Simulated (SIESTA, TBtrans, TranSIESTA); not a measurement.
## Pb(111) with the stacking steps - + -: electron transport

Aim: how much does the transmission of Pb(111) with the stacking steps - + - hang on the level of theory, and what does each level cost? The current runs along the third cell vector; the first and last atoms are layers of the leads.

Main program and level: SIESTA 5.4.2, TranSIESTA 5.4.2 and TBtrans 5.4.2; PBE, numerical atomic orbitals (DZP), PseudoDojo norm-conserving files converted to PSML; other levels are named step by step, in the first sound run; inputs show where later runs differ.

## 1. The structure

The cell holds 16 atoms: 16 Pb. Its edges and angles: a = 3.557 Å, b = 3.557 Å, c = 46.465 Å, α = 90.0°, β = 90.0°, γ = 60.0°. Regions: left electrode layer, 3 atoms (3 Pb); scattering region, 10 atoms (10 Pb); right electrode layer, 3 atoms (3 Pb). The structure's axis is c.

Coordinates:

```xyz
16
Lattice="3.5567 0.0000 0.0000 1.7784 3.0802 0.0000 0.0000 0.0000 46.4651" Properties=species:S:1:pos:R:3 pbc="T T T"
Pb    0.0000    0.0000    1.4520
Pb    1.7784    1.0267    4.3561
Pb    3.5567    2.0535    7.2602
Pb    0.0000    0.0000   10.1643
Pb    1.7784    1.0267   13.0683
Pb    3.5567    2.0535   15.9724
Pb    1.7784    1.0267   18.8765
Pb    3.5567    2.0535   21.7805
Pb    1.7784    1.0267   24.6846
Pb    3.5567    2.0535   27.5887
Pb    0.0000    0.0000   30.4928
Pb    1.7784    1.0267   33.3968
Pb    3.5567    2.0535   36.3009
Pb    0.0000    0.0000   39.2050
Pb    1.7784    1.0267   42.1090
Pb    3.5567    2.0535   45.0131
```

## 2. One principal layer of the lead

The half-infinite leads enter through self-energies, which come from the Hamiltonian of one bulk principal layer. This run also gives the lead's Fermi level, to which the junction is matched.

Contents of ELEC.fdf:

```
SystemLabel ELEC
NumberOfAtoms 3
NumberOfSpecies 1
%block ChemicalSpeciesLabel
  1 82 Pb
%endblock ChemicalSpeciesLabel
LatticeConstant 1.0 Ang
%block LatticeVectors
  3.556747 0.000000 0.000000
  1.778374 3.080233 0.000000
  0.000000 0.000000 8.712216
%endblock LatticeVectors
AtomicCoordinatesFormat Ang
%block AtomicCoordinatesAndAtomicSpecies
  0.000000 0.000000 1.452036 1
  1.778374 1.026744 4.356108 1
  3.556747 2.053489 7.260180 1
%endblock AtomicCoordinatesAndAtomicSpecies
XC.Functional GGA
XC.Authors PBE
PAO.BasisSize DZP
PAO.EnergyShift 0.01 Ry
PAO.SplitNorm 0.15
Mesh.Cutoff 250 Ry
ElectronicTemperature 300 K
Spin non-polarized
MaxSCFIterations 200
SCF.MustConverge true
SCF.DM.Tolerance 0.0001
SCF.H.Tolerance 0.001 eV
SCF.Mixer.Method Pulay
SCF.Mixer.Weight 0.05
SCF.Mixer.History 10
WriteMullikenPop 1
%block kgrid.MonkhorstPack
  8 0 0 0.0
  0 8 0 0.0
  0 0 12 0.0
%endblock kgrid.MonkhorstPack
Diag.ParallelOverK true
TS.HS.Save true
TS.DE.Save true
```

On the command line:

```bash
$ OMP_NUM_THREADS=1 mpirun -n 4 siesta ELEC.fdf > dzp.lead.out
```

The log of the run:

```text
[set-up: chosen lines alone; mixer, timer, moment and ruler lines and repeats of a warning are left out throughout]
                           *  WELCOME TO SIESTA  *
reinit: Reading from file ELEC.fdf
reinit: System Label: ELEC
Semicore shell(s) with 10 electrons included in the valence for Pb
%block PAO.Basis                 # Define Basis set
# WARNING: This information might be incomplete!
Pb                    4                    # Species label, number of l-shells
 n=6   0   2                         # n, l, Nzeta
   5.458      3.944
   1.000      1.000
 n=6   1   2                         # n, l, Nzeta
   7.641      5.652
   1.000      1.000
 n=5   2   1                         # n, l, Nzeta
   3.677
   1.000
 n=6   2   1                         # n, l, Nzeta
   7.641
   1.000
%endblock PAO.Basis
siesta: System type = bulk
initatomlists: Number of atoms, orbitals, and projectors:      3    54    54
redata: Spin configuration                          = none
redata: Mesh Cutoff                                 =   250.0000 Ry
redata: Max. number of SCF Iter                     =      200
Total number of electrons:    42.000000
siesta: k-grid: Number of k-points = 424
Attempting to read DM from file... Failed...
InitMesh: MESH = 30 x 30 x 90 = 81000
InitMesh: Mesh cutoff (required, used) =   250.000   262.167 Ry
[...]
iscf     Eharris(eV)        E_KS(eV)     FreeEng(eV)     dDmax    Ef(eV) dHmax(eV)
   scf:    1    -5745.546641    -5742.723402    -5742.726873  0.570394 -2.937749  2.752576
   scf:    2    -5742.855246    -5742.789695    -5742.793188  0.013260 -2.954344  2.556273
   scf:    3    -5743.478143    -5743.188283    -5743.192685  0.144476 -3.173469  0.051900
   scf:    4    -5743.185290    -5743.187067    -5743.191554  0.008978 -3.191943  0.142008
   scf:    5    -5743.189409    -5743.188369    -5743.192788  0.006444 -3.184946  0.016920
   scf:    6    -5743.188417    -5743.188395    -5743.192805  0.000768 -3.184091  0.002171
   scf:    7    -5743.188398    -5743.188397    -5743.192805  0.000075 -3.184047  0.000715
SCF Convergence by DM+H criterion
max |DM_out - DM_in|         :     0.0000753683
max |H_out - H_in|      (eV) :     0.0007151718
SCF cycle converged after 7 iterations
[...]
siesta: E_KS(eV) =            -5743.1884
[...]
Max    0.000001    constrained
[...]
siesta: Final energy (eV):
siesta:  Band Struct. =    -711.691123
siesta:       Kinetic =    2800.461458
siesta:       Hartree =    1054.896108
siesta:         Edftu =       0.000000
siesta:       Eso     =       0.000000
siesta:    Ext. field =       0.000000
siesta:         Exch. =   -1524.682756
siesta:         Corr. =    -104.254644
siesta:     Bulk bias =       0.000000
siesta:   Exch.-corr. =   -1628.937399
siesta:  Ion-electron =   -4697.634929
siesta:       Ion-ion =   -3271.973634
siesta:       Ekinion =       0.000000
siesta: D3 dispersion =       0.000000
siesta:         Total =   -5743.188397
siesta:         Fermi =      -3.184047
[...]
WARNING: BASIS_ENTHALPY and BASIS_HARRIS_ENTHALPY files are deprecated. They will be removed in future releases.
[...]
Mulliken Atomic Populations:
Atom #   charge [q] valence [e]  Species
     1    -0.000000   14.000000  Pb
     2     0.000000   14.000000  Pb
     3     0.000000   14.000000  Pb
--------------------
 Total     0.000000
[...]
Job completed
Job completed
```

Wall time 5.6 s (4 MPI ranks of Arm Neoverse V1, shared host); peak memory 0.66 GiB.

Numbers from this step:

| Quantity | Value |
| --- | --- |
| free energy | -5743.1928 eV |
| Fermi energy | -3.184 eV |
| orbitals | 54 |
| largest coupling past the next principal layer | 0 eV |

SIESTA lists orbital radii in bohr. The longest on the lead's atoms, 7.64 bohr, is 4.04 Å, so two such orbitals overlap up to 8.09 Å; the nearest atoms of layers two apart are 11.80 Å apart. The projectors of the pseudopotentials let the Hamiltonian reach a little farther than the overlap.

A principal layer may touch only the next one. The stored Hamiltonian has no element past the next layer.

## 3. Self-consistent junction, 0 V, case PBE, DZP

This step: PBE, numerical atomic orbitals (DZP), PseudoDojo norm-conserving files converted to PSML; open system by non-equilibrium Green functions (TranSIESTA 5.4.2).

The scattering region is made self-consistent with the leads attached; the density comes from a contour in the complex plane, and the charge is free to flow in or out.

Contents of DEV.fdf:

```
SystemLabel DEV
NumberOfAtoms 16
NumberOfSpecies 1
%block ChemicalSpeciesLabel
  1 82 Pb
%endblock ChemicalSpeciesLabel
LatticeConstant 1.0 Ang
%block LatticeVectors
  3.556747 0.000000 0.000000
  1.778374 3.080233 0.000000
  0.000000 0.000000 46.465150
%endblock LatticeVectors
AtomicCoordinatesFormat Ang
%block AtomicCoordinatesAndAtomicSpecies
  0.000000 0.000000 1.452036 1
  1.778374 1.026744 4.356108 1
  3.556747 2.053489 7.260180 1
  0.000000 0.000000 10.164251 1
  1.778374 1.026744 13.068323 1
  3.556747 2.053489 15.972395 1
  1.778374 1.026744 18.876467 1
  3.556747 2.053489 21.780539 1
  1.778374 1.026744 24.684611 1
  3.556747 2.053489 27.588683 1
  0.000000 0.000000 30.492754 1
  1.778374 1.026744 33.396826 1
  3.556747 2.053489 36.300898 1
  0.000000 0.000000 39.204970 1
  1.778374 1.026744 42.109042 1
  3.556747 2.053489 45.013114 1
%endblock AtomicCoordinatesAndAtomicSpecies
XC.Functional GGA
XC.Authors PBE
PAO.BasisSize DZP
PAO.EnergyShift 0.01 Ry
PAO.SplitNorm 0.15
Mesh.Cutoff 250 Ry
ElectronicTemperature 300 K
Spin non-polarized
MaxSCFIterations 200
SCF.MustConverge true
SCF.DM.Tolerance 0.002
SCF.H.Tolerance 0.03 eV
TS.SCF.DM.Tolerance 0.0001
TS.SCF.H.Tolerance 2.205e-04 Ry
SCF.Mixer.Method Pulay
SCF.Mixer.Weight 0.05
SCF.Mixer.History 10
WriteMullikenPop 1
%block kgrid.MonkhorstPack
  8 0 0 0.0
  0 8 0 0.0
  0 0 2 0.0
%endblock kgrid.MonkhorstPack
%block TS.Elecs
  Left
  Right
%endblock TS.Elecs
%block TS.Elec.Left
  HS ELEC.TSHS
  DM-init bulk
  chemical-potential Left
  semi-inf-direction -A3
  electrode-position 1
  bulk true
  Eta 0.0001 eV
  Out-of-core true
  tbt.Out-of-core false
%endblock TS.Elec.Left
%block TS.Elec.Right
  HS ELEC.TSHS
  DM-init bulk
  chemical-potential Right
  semi-inf-direction +A3
  electrode-position end -1
  bulk true
  Eta 0.0001 eV
  Out-of-core true
  tbt.Out-of-core false
%endblock TS.Elec.Right
%block TS.ChemPots
  Left
  Right
%endblock TS.ChemPots
%block TS.ChemPot.Left
  mu V/2
  contour.eq
    begin
      C-Left
      T-Left
    end
%endblock TS.ChemPot.Left
%block TS.Contour.C-Left
  part circle
  from -40.0 eV + V/2 to -10 kT + V/2
  points 25
  method g-legendre
%endblock TS.Contour.C-Left
%block TS.Contour.T-Left
  part tail
  from prev to inf
  points 10
  method g-fermi
%endblock TS.Contour.T-Left
%block TS.ChemPot.Right
  mu -V/2
  contour.eq
    begin
      C-Right
      T-Right
    end
%endblock TS.ChemPot.Right
%block TS.Contour.C-Right
  part circle
  from -40.0 eV - V/2 to -10 kT - V/2
  points 25
  method g-legendre
%endblock TS.Contour.C-Right
%block TS.Contour.T-Right
  part tail
  from prev to inf
  points 10
  method g-fermi
%endblock TS.Contour.T-Right
TS.Elecs.Neglect.Principal true
TS.Contours.Eq.Pole 2.5 eV
%block TS.Contours.nEq
  neq
%endblock TS.Contours.nEq
%block TS.Contour.nEq.neq
  part line
  from -|V|/2 - 5 kT to |V|/2 + 5 kT
  delta 0.02 eV
  method mid-rule
%endblock TS.Contour.nEq.neq
Diag.ParallelOverK true
SaveElectrostaticPotential true
DM.UseSaveDM true
SolutionMethod transiesta
TS.Voltage 0 eV
TS.SCF.dQ.Converge false
TS.Contours.nEq.Eta 0.005 eV
```

On the command line:

```bash
$ OMP_NUM_THREADS=1 mpirun -n 4 siesta DEV.fdf > dzp.scf0.out
```

The log of the run:

```text
[set-up: chosen lines alone; mixer, timer, moment and ruler lines and repeats of a warning are left out throughout]
                           *  WELCOME TO SIESTA  *
reinit: Reading from file DEV.fdf
reinit: System Label: DEV
Semicore shell(s) with 10 electrons included in the valence for Pb
# WARNING: This information might be incomplete!
siesta: System type = bulk
initatomlists: Number of atoms, orbitals, and projectors:     16   288   288
redata: Spin configuration                          = none
redata: Mesh Cutoff                                 =   250.0000 Ry
redata: Max. number of SCF Iter                     =      200
Total number of electrons:   224.000000
siesta: k-grid: Number of k-points = 77
Electrode: Left has very few k-points in the semi-infinite direction, at least 20 is recommended.
ts: Voltage                                         =    0.0000 Volts
ts: Electronic temperature                          =  300.000000 K
ts: Solution method                                 =    BTD
ts:           >> Electrodes <<
ts: >> Left
ts:   Semi-infinite direction for electrode         = negative wrt. E3
ts:   Chemical shift                                =    0.000000 eV
ts:   Electronic temperature                        =  300.000000 K
ts:   Bulk H, S in electrode region                 =    T
ts: >> Right
ts:   Semi-infinite direction for electrode         = positive wrt. E3
ts:   Chemical shift                                =    0.000000 eV
ts:   Electronic temperature                        =  300.000000 K
ts:   Bulk H, S in electrode region                 =    T
ts:            >> Residual contour <<
ts:    Number of poles                              =   16
ts:          >> Equilibrium contour <<
 Left principal cell is perfect!
 Right principal cell is perfect!
Attempting to read DM, EDM from TSDE file... Failed...
Attempting to read DM from file... Failed...
transiesta: Initialization run using siesta
InitMesh: MESH = 30 x 30 x 450 = 405000
InitMesh: Mesh cutoff (required, used) =   250.000   259.222 Ry
[...]
iscf     Eharris(eV)        E_KS(eV)     FreeEng(eV)     dDmax    Ef(eV) dHmax(eV)
   scf:    1   -30641.311707   -30627.269774   -30627.289569  0.575072 -2.949969 10.040741
   scf:    2   -30543.756445   -30601.977075   -30601.993825  0.081721 -2.717332 89.632561
   scf:    3   -30635.776604   -30626.834778   -30626.856932  0.043499 -2.935768 21.948562
   scf:    4   -30628.881242   -30628.256578   -30628.278682  0.016022 -2.994868  7.295071
   scf:    5   -30626.779900   -30628.755015   -30628.777559  0.140660 -3.654134 19.489075
   scf:    6   -30626.845016   -30627.854668   -30627.876675  0.005351 -3.666226 24.884820
   scf:    7   -30630.004676   -30630.174930   -30630.198017  0.029355 -3.636002  1.112041
   scf:    8   -30629.745454   -30630.018380   -30630.041185  0.006651 -3.634116  6.616212
   scf:    9   -30629.156625   -30629.643044   -30629.665419  0.006035 -3.631663 11.990971
   scf:   10   -30630.224411   -30629.971729   -30629.994462  0.005285 -3.635203  7.451158
   scf:   11   -30630.225454   -30630.176149   -30630.199220  0.007807 -3.641975  0.988412
   scf:   12   -30630.179578   -30630.179876   -30630.202980  0.001273 -3.643091  0.069420
   scf:   13   -30630.178405   -30630.179449   -30630.202558  0.000222 -3.643005  0.369732
   scf:   14   -30630.180031   -30630.179802   -30630.202918  0.000177 -3.644500  0.180543
   scf:   15   -30630.179940   -30630.179895   -30630.203026  0.000203 -3.646666  0.066898
   scf:   16   -30630.179859   -30630.179892   -30630.203041  0.000237 -3.649318  0.022091
SCF Convergence by DM+H criterion
max |DM_out - DM_in|         :     0.0002372662
max |H_out - H_in|      (eV) :     0.0220905798
SCF cycle converged after 16 iterations
[...]
*  WELCOME TO TRANSIESTA  *
[...]
transiesta: Initializing bulk DM in electrodes.
[...]
transiesta: Charge distribution, target =    224.00000
Total charge                  [Q]  :    223.99662
Device                        [D]  :    139.45071
Left                          [E1] :    41.44715
Left                 / device [C1] :     0.54958
Right                         [E2] :    41.44715
Right                / device [C2] :     0.54918
Other                         [O]  :      0.55285
Excess charge                [dQ]  : -3.37528E-03
ts-q:         D        E1        C1        E2        C2         dQ
ts-q:   139.353    41.447     0.567    41.447     0.565 -0.683E-01
[...]
iscf     Eharris(eV)        E_KS(eV)     FreeEng(eV)     dDmax    Ef(eV) dHmax(eV)
ts-scf:    1   -33895.476570   -33895.968944   -33895.968944  0.007432 -3.649318  6.306041
ts-q:   140.739    41.447     0.766    41.447     0.632  0.158E+01
ts-scf:    2   -33835.664848   -33893.015904   -33893.015904  0.184891 -3.649318 54.492533
ts-q:   139.585    41.447    -0.061    41.447     0.594 -0.434E+00
ts-scf:    3   -33843.496312   -33874.363900   -33874.363900  0.224495 -3.649318 35.640046
ts-q:   139.469    41.447     0.422    41.447     0.422 -0.240E+00
[... further lines left out ...]
ts-q:   139.443    41.447     0.556    41.447     0.554  0.292E-03
ts-scf:    7   -33895.987811   -33896.178346   -33896.178346  0.003196 -3.649318  0.105560
ts-q:   139.443    41.447     0.555    41.447     0.554 -0.990E-03
ts-scf:    8   -33896.169542   -33896.174333   -33896.174333  0.000684 -3.649318  0.160365
ts-q:   139.451    41.447     0.555    41.447     0.554  0.607E-02
ts-scf:    9   -33896.230275   -33896.201309   -33896.201309  0.000873 -3.649318  0.219297
ts-q:   139.429    41.447     0.552    41.447     0.551 -0.210E-01
ts-scf:   10   -33895.920827   -33896.073867   -33896.073867  0.001581 -3.649318  0.791970
ts-q:   139.460    41.447     0.555    41.447     0.553  0.158E-01
ts-scf:   11   -33896.402853   -33896.240221   -33896.240221  0.002271 -3.649318  0.755147
ts-q:   139.427    41.447     0.550    41.447     0.552 -0.237E-01
ts-scf:   12   -33895.842374   -33896.063052   -33896.063052  0.002445 -3.649318  0.899336
ts-q:   139.446    41.447     0.553    41.447     0.553 -0.214E-02
ts-scf:   13   -33896.269090   -33896.162791   -33896.162791  0.001338 -3.649318  0.037958
ts-q:   139.446    41.447     0.553    41.447     0.553 -0.165E-02
ts-scf:   14   -33896.171542   -33896.167059   -33896.167059  0.000182 -3.649318  0.022356
ts-q:   139.446    41.447     0.553    41.447     0.553 -0.127E-02
ts-scf:   15   -33896.171883   -33896.169387   -33896.169387  0.000091 -3.649318  0.011518
ts-q:   139.446    41.447     0.553    41.447     0.553 -0.895E-03
ts-scf:   16   -33896.172692   -33896.170954   -33896.170954  0.000153 -3.649318  0.005328
ts-q:   139.446    41.447     0.553    41.447     0.553 -0.958E-03
ts-scf:   17   -33896.170075   -33896.170529   -33896.170529  0.000028 -3.649318  0.003632
ts-q:   139.446    41.447     0.553    41.447     0.553 -0.834E-03
ts-scf:   18   -33896.171510   -33896.170991   -33896.170991  0.000046 -3.649318  0.000608
SCF Convergence by DM+H criterion
max |DM_out - DM_in|         :     0.0000463350
max |H_out - H_in|      (eV) :     0.0006081459
     Q(TS) - Q(dev)          :    -0.0008337528
SCF cycle converged after 18 iterations
[...]
siesta: E_KS(eV) =           -30630.1836
[...]
Max    0.097328    constrained
[...]
Max    0.059014    constrained
[...]
transiesta: Charge distribution, target =    224.00000
Total charge                  [Q]  :    223.99917
Device                        [D]  :    139.44604
Left                          [E1] :    41.44715
Left                 / device [C1] :     0.55309
Right                         [E2] :    41.44715
Right                / device [C2] :     0.55289
Other                         [O]  :      0.55285
Excess charge                [dQ]  : -8.33753E-04
[...]
siesta: Final energy (eV):
siesta:  Band Struct. =   -3897.054503
siesta:       Kinetic =   14936.309002
siesta:       Hartree =    5524.788019
siesta:         Edftu =       0.000000
siesta:       Eso     =       0.000000
siesta:    Ext. field =       0.000000
siesta:         Exch. =   -8131.693462
siesta:         Corr. =    -556.032247
siesta:     Bulk bias =       0.000000
siesta:   Exch.-corr. =   -8687.725709
siesta:  Ion-electron =  -24953.232490
siesta:       Ion-ion =  -17450.322471
siesta:       Ekinion =       0.000000
siesta: D3 dispersion =       0.000000
siesta:         Total =  -30630.183648
ts:         E-dN  =       0.000000
ts:     Band Stru =   -2440.159493
ts:       Kinetic =    9339.094366
ts:      Ion-elec =  -22622.005196
ts:         Total =  -33896.170991
siesta:         Fermi =      -3.649318
siesta: Atomic forces (eV/Ang):
siesta:      1    0.000000    0.000000    0.001066
siesta:      2    0.000000    0.000001    0.003745
siesta:      3   -0.000003   -0.000002   -0.095469
siesta:      4    0.000000    0.000000    0.019782
siesta:      5   -0.000001   -0.000000   -0.032423
siesta:      6   -0.000002   -0.000001   -0.059014
siesta:      7    0.000001    0.000000    0.030963
siesta:      8   -0.000000   -0.000000   -0.031938
siesta:      9    0.000002    0.000001    0.058721
siesta:     10    0.000001    0.000000    0.032473
siesta:     11   -0.000000   -0.000000   -0.014547
siesta:     12    0.000000    0.000000   -0.007843
siesta:     13    0.000000   -0.000000    0.000017
siesta:     14    0.000003    0.000002    0.097328
siesta:     15   -0.000001    0.000000   -0.001770
siesta:     16    0.000000   -0.000000   -0.001174
siesta: ----------------------------------------
siesta:    Tot    0.000001    0.000000   -0.000083
[...]
WARNING: BASIS_ENTHALPY and BASIS_HARRIS_ENTHALPY files are deprecated. They will be removed in future releases.
[...]
Mulliken Atomic Populations:
Atom #   charge [q] valence [e]  Species
     1    -0.000000   14.000000  Pb
     2    -0.000044   14.000044  Pb
     3    -0.000074   14.000074  Pb
     4     0.000346   13.999654  Pb
     5     0.002255   13.997745  Pb
     6    -0.000780   14.000780  Pb
     7    -0.001334   14.001334  Pb
     8    -0.001340   14.001340  Pb
     9    -0.000779   14.000779  Pb
    10     0.002144   13.997856  Pb
    11     0.000191   13.999809  Pb
    12     0.000156   13.999844  Pb
    13     0.000112   13.999888  Pb
    14    -0.000005   14.000005  Pb
    15    -0.000014   14.000014  Pb
    16     0.000000   14.000000  Pb
--------------------
 Total     0.000834
[...]
Job completed
Job completed
```

Wall time 95 s (4 MPI ranks); peak memory 0.96 GiB.

This step gave:

| Item | Value |
| --- | --- |
| orbitals | 288 |
| excess charge of the open region | -8.34e-4 e |

The open region is not held to a fixed charge; it ends 8.3e-4 electron under neutrality, which is small.

(Continued in part 2 of 4.)

[Logs are printed without paths, hosts, clocks, repeated set-up lines and the standing remarks that a program may print on its own settings, such as how far it seeks lower states.]

[Hosts, paths, dates, database ids (printed as entryN), source tags and the programs' standing remarks are cut or masked in the printed files.]

[The hand estimate by Mott's formula is printed only where it lies within 25 % of the full integral.]
